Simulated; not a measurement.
# LiH (001) on Al(100): work function and capacitance, part 2 of 4

How does LiH (001) on Al(100) act as a gate dielectric or work-function layer?

Plane-wave DFT, PBE-D3(BJ), built-in PAW (set soft_1); PAW set soft_1 (the session's first sound run).

So far, work function, upper face (eV): step 2 (the bare metal) 4.31.

**3. Film on the metal, relaxed, 6 atoms, units 1**

System of this step: 1 unit of LiH (001) on Al(100). The cell holds 6 atoms: 4 Al, 1 Li and 1 H. Cell: a = 2.885 Å, b = 2.885 Å, c = 26.039 Å, α = 90.0°, β = 90.0°, γ = 90.0°. Regions: metal, 4 atoms (4 Al); film, 2 atoms (1 Li and 1 H). Vacuum lies along c.

The structure is relaxed first, because levels and dipoles at a surface follow the positions of the outer atoms.

input.yaml reads:

```yaml
crystal:
  lattice:
    - [2.88499567, 0.0, 0.0]
    - [0.0, 2.88499567, 0.0]
    - [0.0, 0.0, 26.0392383477]
  atoms:
    - { symbol: Al, position: [0.5, 0.5, 0.3456322293] }
    - { symbol: Al, position: [0.0, 0.0, 0.4229416891] }
    - { symbol: Al, position: [0.5, 0.5, 0.5002511488] }
    - { symbol: Al, position: [0.0, 0.0, 0.5775606086] }
    - { symbol: Li, position: [0.5, 0.5, 0.6543677707] }
    - { symbol: H, position: [0.0, 0.0, 0.6543677707] }
kpoints:
  mp_grid: { grid: [12, 12, 1] }
hamiltonian:
  xc: pbe
  dispersion: d3bj
  pseudopotentials: { kind: paw, paw: { folder: soft_1 } }
scf:
  occupations: { method: fermi_dirac, width: 0.1 }
  convergence: { dr2_threshold: 1.0e-09 }
efield:
  axis: 3
  dipole_correction: true
  ramp_position: 0.97
  ramp_width: 0.06
relax:
  f_tol: 0.01
  max_steps: 90
  constraints: [{ sites: [0, 1] }]
output:
  write_potential: true
  write_density: true
  volumetric_format: npy
```

Command:

```
$ dft run input.yaml --threads 2 --pin off --max-ram 3072MiB --backend cpu --events-out ev --progress --plain --runs-dir out
```

Numbers of over 12 decimals in the logs are rounded to 6 here.

The log of the run:

```text
[...]
Crystal: 6 atoms, lattice volume = 216.730 Å³
Basis set: ecut = 420 eV, 4211 PW (Γ), exchange–correlation on 40×40×360 points (8 copies of the dense FFT grid, shifted against one another)
Bands: 14, of which v1, the nominal top of the filled ones, is band 8 counted from 1 (7 counted from 0)
Symmetry: 8 space group operations
[...]
k-points: 28 of 144
[...]
SCF iter   1: F=—  HF=-2372.531667 eV  |F-HF|=—  |Δ(HF+E_count)|=         —  Δρ=2.44e-2  dr2=8.06e0  ethr=3.10e-3  p=0.000 e·Å  D=2.99e-8 V/Å  ΔV_dip=-0.00 eV  dr2_dipole=1.93e0  V_vac-E_F(+/−)=6.76/6.76 eV  ⟨swp⟩=10.0  Hψ=3467  notcnv=0
[...]
SCF iter  10: F=-2371.496570 eV  HF=-2371.496570 eV  |F-HF|=4.18e-10  |Δ(HF+E_count)|=   1.16e-9  Δρ=1.81e-7  dr2=1.13e-10  ethr=6.25e-12  p=0.069 e·Å  D=5.77e-2 V/Å  ΔV_dip=-1.50 eV  dr2_dipole=4.06e-13  V_vac-E_F(+/−)=2.88/4.39 eV  ⟨swp⟩=8.3  Hψ=2107  notcnv=0
SCF 1 converged in 10 iterations: F = -2371.496570 eV  dr2 = 1.13e-10
[...]
relax step   1: F+E_penalty+E_count = -2371.49657030 eV  Δ(F+E_penalty+E_count) = +0.000e0 eV  max|allowed force component| = 2.429e-1 eV/Å  Δτ_max = 0.0000 Å  (10 SCF iters, accepted)
[...]
SCF iter   7: F=-2371.511957 eV  HF=-2371.511957 eV  |F-HF|=9.24e-10  |Δ(HF+E_count)|=   1.42e-8  Δρ=2.76e-7  dr2=4.57e-10  ethr=6.25e-12  p=0.066 e·Å  D=5.49e-2 V/Å  ΔV_dip=-1.43 eV  dr2_dipole=1.13e-13  V_vac-E_F(+/−)=2.96/4.39 eV  ⟨swp⟩=8.5  Hψ=2137  notcnv=0
SCF 2 converged in 7 iterations: F = -2371.511957 eV  dr2 = 4.57e-10
relax step   2: F+E_penalty+E_count = -2371.51195688 eV  Δ(F+E_penalty+E_count) = -1.539e-2 eV  max|allowed force component| = 1.064e-1 eV/Å  Δτ_max = 0.0561 Å  (7 SCF iters, accepted)
[...]
SCF iter   8: F=-2371.515560 eV  HF=-2371.515560 eV  |F-HF|=3.20e-10  |Δ(HF+E_count)|=   1.74e-9  Δρ=1.31e-7  dr2=1.60e-10  ethr=6.25e-12  p=0.053 e·Å  D=4.45e-2 V/Å  ΔV_dip=-1.16 eV  dr2_dipole=3.60e-11  V_vac-E_F(+/−)=3.23/4.39 eV  ⟨swp⟩=8.2  Hψ=2039  notcnv=0
SCF 3 converged in 8 iterations: F = -2371.515560 eV  dr2 = 1.60e-10
relax step   3: F+E_penalty+E_count = -2371.51556014 eV  Δ(F+E_penalty+E_count) = -3.603e-3 eV  max|allowed force component| = 9.349e-2 eV/Å  Δτ_max = 0.1195 Å  (8 SCF iters, accepted)
SCF iter   1: F=—  HF=-2371.518456 eV  |F-HF|=—  |Δ(HF+E_count)|=         —  Δρ=6.96e-4  dr2=1.45e-2  ethr=9.32e-4  p=0.053 e·Å  D=4.45e-2 V/Å  ΔV_dip=-1.16 eV  dr2_dipole=4.81e-3  V_vac-E_F(+/−)=3.21/4.37 eV  ⟨swp⟩=2.8  Hψ=1112  notcnv=0  defer=3
[...]
SCF iter   7: F=-2371.517664 eV  HF=-2371.517664 eV  |F-HF|=3.43e-10  |Δ(HF+E_count)|=   7.50e-9  Δρ=2.22e-7  dr2=6.67e-10  ethr=6.25e-12  p=0.058 e·Å  D=4.81e-2 V/Å  ΔV_dip=-1.25 eV  dr2_dipole=1.18e-10  V_vac-E_F(+/−)=3.14/4.39 eV  ⟨swp⟩=8.1  Hψ=2068  notcnv=0
SCF 4 converged in 7 iterations: F = -2371.517664 eV  dr2 = 6.67e-10
relax step   4: F+E_penalty+E_count = -2371.51766419 eV  Δ(F+E_penalty+E_count) = -2.104e-3 eV  max|allowed force component| = 3.532e-3 eV/Å  Δτ_max = 0.0512 Å  (7 SCF iters, accepted)
NSCF: frozen V_eff on 28 k-points
[...]
SCF converged after 7 iterations
Free energy (F): -2371.517664 eV
[...]
Internal energy: -2371.460508 eV  (E = F + TS)
E sigma→0 (E₀):  -2371.489086 eV
Entropy (-TS):   -0.057156 eV (-9.526 meV/atom)
Fermi energy:    0.349036 eV
Dipole field:    D = 0.048072 V/Å  (p = 0.057577 e·Å, saw-weighted, corrected)
Work function:   Φ+ = 3.1362 eV   Φ− = 4.3880 eV
[...]
--- Forces (eV/Å), atoms counted from 1 ---
  atom   1  Al    -0.00000000    -0.00000000    -0.03632494
  atom   2  Al     0.00000000    -0.00000000     0.03123354
  atom   3  Al    -0.00000000     0.00000000    -0.00087817
  atom   4  Al     0.00000000     0.00000000     0.00353171
  atom   5  Li    -0.00000000     0.00000000    -0.00052817
  atom   6  H      0.00000000    -0.00000000     0.00296275
  max |Σ_I F_I| component: 3.29e-6 eV/Å
--- Band table (eV; the first three rows and the last of 28) ---
  k-point 0: bands = [... 4 lower, -5.4220, -3.1768, -1.1066, 1.8024, 3.0516, 3.8931, 4.7211, 4.9994, ... 2 higher]
  k-point 1: bands = [... 4 lower, -5.3298, -3.0712, -0.9967, 1.9111, 3.1558, 3.8073, 4.0100, 4.8396, ... 2 higher]
  k-point 2: bands = [... 4 lower, -5.0583, -2.7571, -0.6700, 1.4912, 2.3038, 2.7636, 3.5097, 4.3508, ... 2 higher]
  k-point 27: bands = [... 4 lower, -1.0019, -1.0019, -0.9403, -0.8426, 0.4202, 0.6674, 0.7643, 0.7643, ... 2 higher]
--- Relaxed structure (4 steps of the walk, 4 accepted, 0 SCFs on fresh bases) ---
  F+E_penalty+E_count = -2371.51766419 eV   max|allowed force component| = 3.532e-3 eV/Å
  atoms:
    - { symbol: Al, position: [0.500000, 0.500000, 0.3456322293] }
    - { symbol: Al, position: [0.0, 0.0, 0.4229416891] }
    - { symbol: Al, position: [0.500000, 0.500000, 0.498653] }
    - { symbol: Al, position: [-2.9913493691477048e-18, 0, 0.575855] }
    - { symbol: Li, position: [0.500000, 0.500000, 0.657967] }
    - { symbol: H, position: [1.0773443775403386e-17, 0.0, 0.660511] }
```

It took 38 s on 2 threads of Arm Neoverse N1, shared host; peak memory 0.41 GiB.

Step by step:

| step | energy less that of the first step (eV) | largest force component (eV/Å) |
| --- | --- | --- |
| 1 | 0.0000 | 0.2429 |
| 2 | -0.0154 | 0.1064 |
| 3 | -0.0190 | 0.0935 |
| 4 | -0.0211 | 0.0035 |

The run keeps the 8 symmetry operations that it works with, so distortions that break them were not tested.

The atoms that moved most (Å):

| atom | dx | dy | dz | length |
| --- | --- | --- | --- | --- |
| H6 | 0.000 | 0.000 | 0.160 | 0.160 |
| Li5 | 0.000 | 0.000 | 0.094 | 0.094 |
| Al4 | 0.000 | 0.000 | -0.044 | 0.044 |
| Al3 | 0.000 | 0.000 | -0.042 | 0.042 |

The relaxed structure:

```xyz
6
Lattice="2.8850 0.0000 0.0000 0.0000 2.8850 0.0000 0.0000 0.0000 26.0392" Properties=species:S:1:pos:R:3
Al    1.4425    1.4425    9.0000
Al    0.0000    0.0000   11.0131
Al    1.4425    1.4425   12.9845
Al    0.0000    0.0000   14.9948
Li    1.4425    1.4425   17.1330
H     0.0000    0.0000   17.1992
```

Numbers from this step:

```
energy at zero smearing        : -2371.4891 eV
work function, upper face      : 3.136 eV
work function, lower face      : 4.388 eV
dipole along the normal        : 0.05758 e·Å
step between the vacuum levels : -1.252 eV
```

Running mean over 2.013 and then 2.04 Å of the planar mean; the ramp of the sawtooth is left out. The electron's electrostatic potential energy less the Fermi level by z:

| z (Å) | electron's electrostatic potential energy less the Fermi level (eV) |
| --- | --- |
| 4 | 4.39 |
| 5 | 4.37 |
| 6 | 4.22 |
| 7 | 2.98 |
| 8 | -0.105 |
| 9 | -3.00 |
| 10 | -3.97 |
| 11 | -4.08 |
| 12 | -4.12 |
| 13 | -4.08 |
| 14 | -4.01 |
| 15 | -3.55 |
| 16 | -3.03 |
| 17 | -2.40 |
| 18 | -0.239 |
| 19 | 2.17 |
| 20 | 3.03 |
| 21 | 3.12 |
| 22 | 3.14 |
| 23 | 3.14 |

The relaxation took 4 steps and lowered the energy by 0.021 eV; the largest force on the free atoms ends at 0.0035 eV/Å.

The work function is now 3.14 eV, -1.17 eV from the bare metal.

**4. Atoms held, 6 atoms, units 1, field 0.1 V/Å**

A sawtooth potential applies the field, turning back in the middle of the vacuum. With the dipole correction the typed value is the field outside the slab. The induced dipole is small, so the SCF threshold is tight.

input.yaml, the sections that differ from step 3:

```yaml
crystal:
  lattice:
    - [2.88499567, 0.0, 0.0]
    - [0.0, 2.88499567, 0.0]
    - [0.0, 0.0, 26.0392383477]
  atoms:
    - { symbol: Al, position: [0.5, 0.5, 0.3456322293] }
    - { symbol: Al, position: [0.0, 0.0, 0.4229416891] }
    - { symbol: Al, position: [0.5, 0.5, 0.4986528328] }
    - { symbol: Al, position: [0.0, 0.0, 0.5758547786] }
    - { symbol: Li, position: [0.5, 0.5, 0.6579671845] }
    - { symbol: H, position: [0.0, 0.0, 0.6605113739] }
scf:
  occupations: { method: fermi_dirac, width: 0.1 }
  convergence: { dr2_threshold: 1.0e-10 }
efield:
  axis: 3
  dipole_correction: true
  ramp_position: 0.9644
  ramp_width: 0.0774
  amplitude: 0.1
# kpoints, hamiltonian, output: as in step 3
# relax: removed
```

The log of the run:

```text
[...]
Crystal: 6 atoms, lattice volume = 216.730 Å³
Basis set: ecut = 420 eV, 4211 PW (Γ)
Bands: 14, of which v1, the nominal top of the filled ones, is band 8 counted from 1 (7 counted from 0)
Symmetry: 8 space group operations
[...]
k-points: 28 of 144
[...]
SCF iter   1: F=—  HF=-2372.499879 eV  |F-HF|=—  |Δ(HF+E_count)|=         —  Δρ=2.45e-2  dr2=7.19e0  ethr=3.10e-3  p=0.052 e·Å  D=4.36e-2 V/Å  ΔV_dip=-1.13 eV  dr2_dipole=1.82e0  V_vac-E_F(+/−)=7.32/6.12 eV  ⟨swp⟩=9.9  Hψ=3418  notcnv=0
[...]
SCF iter  10: F=-2371.526114 eV  HF=-2371.526114 eV  |F-HF|=1.50e-11  |Δ(HF+E_count)|=  3.79e-10  Δρ=1.13e-7  dr2=9.06e-11  ethr=1.00e-12  p=0.109 e·Å  D=9.10e-2 V/Å  ΔV_dip=-2.37 eV  dr2_dipole=4.73e-12  V_vac-E_F(+/−)=3.73/3.77 eV  ⟨swp⟩=4.5  Hψ=1852  notcnv=0
SCF 1 converged in 10 iterations: F = -2371.526114 eV  dr2 = 9.06e-11
[...]
SCF converged after 10 iterations
Free energy (F): -2371.526114 eV
[...]
Internal energy: -2371.468881 eV  (E = F + TS)
E sigma→0 (E₀):  -2371.497498 eV
Entropy (-TS):   -0.057233 eV (-9.539 meV/atom)
Fermi energy:    0.339743 eV
Dipole field:    D = 0.091010 V/Å  (p = 0.109005 e·Å, saw-weighted, corrected)
Work function:   not extracted (applied field tilts the vacuum); planar V_es + V_field profile in the machine report
[...]
--- Band table (eV; the first three rows and the last of 28) ---
  k-point 0: bands = [... 4 lower, -5.4255, -3.1841, -1.1110, 1.8292, 3.1472, 3.9860, 4.7556, 4.8803, ... 2 higher]
  k-point 1: bands = [... 4 lower, -5.3333, -3.0786, -1.0014, 1.9382, 3.2479, 3.7956, 4.1135, 4.8435, ... 2 higher]
  k-point 2: bands = [... 4 lower, -5.0617, -2.7649, -0.6756, 1.4841, 2.3346, 2.7544, 3.5866, 4.4752, ... 2 higher]
  k-point 27: bands = [... 4 lower, -1.0105, -1.0105, -0.9492, -0.8509, 0.4112, 0.6587, 0.7562, 0.7562, ... 2 higher]
```

Wall time 15 s (2 threads); peak memory 0.38 GiB.

This step gave:

| Quantity | Value |
| --- | --- |
| energy at zero smearing | -2371.4975 eV |
| dipole along the normal | 0.1090 e·Å |

The dipole is 0.109 e·Å.

**5. Single point, 6 atoms, units 1, field -0.1 V/Å**

input.yaml: that of step 4 with these lines changed.

```diff
@@ -26,3 +26,3 @@
   ramp_width: 0.0774
-  amplitude: 0.1
+  amplitude: -0.1
 output:
```

The log of the run:

```text
[...]
Crystal: 6 atoms, lattice volume = 216.730 Å³
Basis set: ecut = 420 eV, 4211 PW (Γ)
Bands: 14, of which v1, the nominal top of the filled ones, is band 8 counted from 1 (7 counted from 0)
Symmetry: 8 space group operations
[...]
k-points: 28 of 144
[...]
SCF iter   1: F=—  HF=-2372.502134 eV  |F-HF|=—  |Δ(HF+E_count)|=         —  Δρ=2.45e-2  dr2=7.29e0  ethr=3.10e-3  p=-0.052 e·Å  D=-4.36e-2 V/Å  ΔV_dip=1.13 eV  dr2_dipole=1.81e0  V_vac-E_F(+/−)=6.11/7.33 eV  ⟨swp⟩=9.9  Hψ=3436  notcnv=0
[...]
SCF iter  11: F=-2371.514607 eV  HF=-2371.514607 eV  |F-HF|=3.64e-12  |Δ(HF+E_count)|=  6.28e-11  Δρ=2.52e-8  dr2=2.94e-12  ethr=1.00e-12  p=0.006 e·Å  D=4.99e-3 V/Å  ΔV_dip=-0.13 eV  dr2_dipole=1.16e-14  V_vac-E_F(+/−)=2.48/4.96 eV  ⟨swp⟩=6.6  Hψ=1633  notcnv=0
SCF 1 converged in 11 iterations: F = -2371.514607 eV  dr2 = 2.94e-12
[...]
SCF converged after 11 iterations
Free energy (F): -2371.514607 eV
[...]
Internal energy: -2371.457529 eV  (E = F + TS)
E sigma→0 (E₀):  -2371.486068 eV
Entropy (-TS):   -0.057078 eV (-9.513 meV/atom)
Fermi energy:    0.364055 eV
Dipole field:    D = 0.004991 V/Å  (p = 0.005978 e·Å, saw-weighted, corrected)
Work function:   not extracted (applied field tilts the vacuum); planar V_es + V_field profile in the machine report
[...]
--- Band table (eV; the first three rows and the last of 28) ---
  k-point 0: bands = [... 4 lower, -5.4126, -3.1637, -1.0967, 1.7704, 2.9119, 3.6776, 4.7054, 5.0921, ... 2 higher]
  k-point 1: bands = [... 4 lower, -5.3205, -3.0580, -0.9865, 1.8790, 3.0219, 3.7860, 3.8238, 4.8250, ... 2 higher]
  k-point 2: bands = [... 4 lower, -5.0489, -2.7434, -0.6589, 1.5037, 2.2679, 2.7788, 3.3933, 4.1192, ... 2 higher]
  k-point 27: bands = [... 4 lower, -0.9875, -0.9875, -0.9258, -0.8287, 0.4349, 0.6818, 0.7782, 0.7782, ... 2 higher]
```

The job ended after 13 s (2 threads; peak memory 0.38 GiB).

Numbers from this step:

| Property | Result |
| --- | --- |
| energy at zero smearing | -2371.4861 eV |
| dipole along the normal | 0.005978 e·Å |

The dipole is 0.00598 e·Å.

(Part 2 of 4 ends here.)

[Logs are printed without paths, hosts, clocks, repeated set-up lines and the standing remarks that a program may print on its own settings, such as how far it seeks lower states.]

[Hosts, paths, dates, database ids (printed as entryN), source tags and the programs' standing remarks are cut or masked in the printed files.]

[Maps of the electrostatic potential energy from the program leave out the sawtooth potential of an applied field or a dipole correction, so their vacuum need not be flat; planar profiles and work functions include it.]
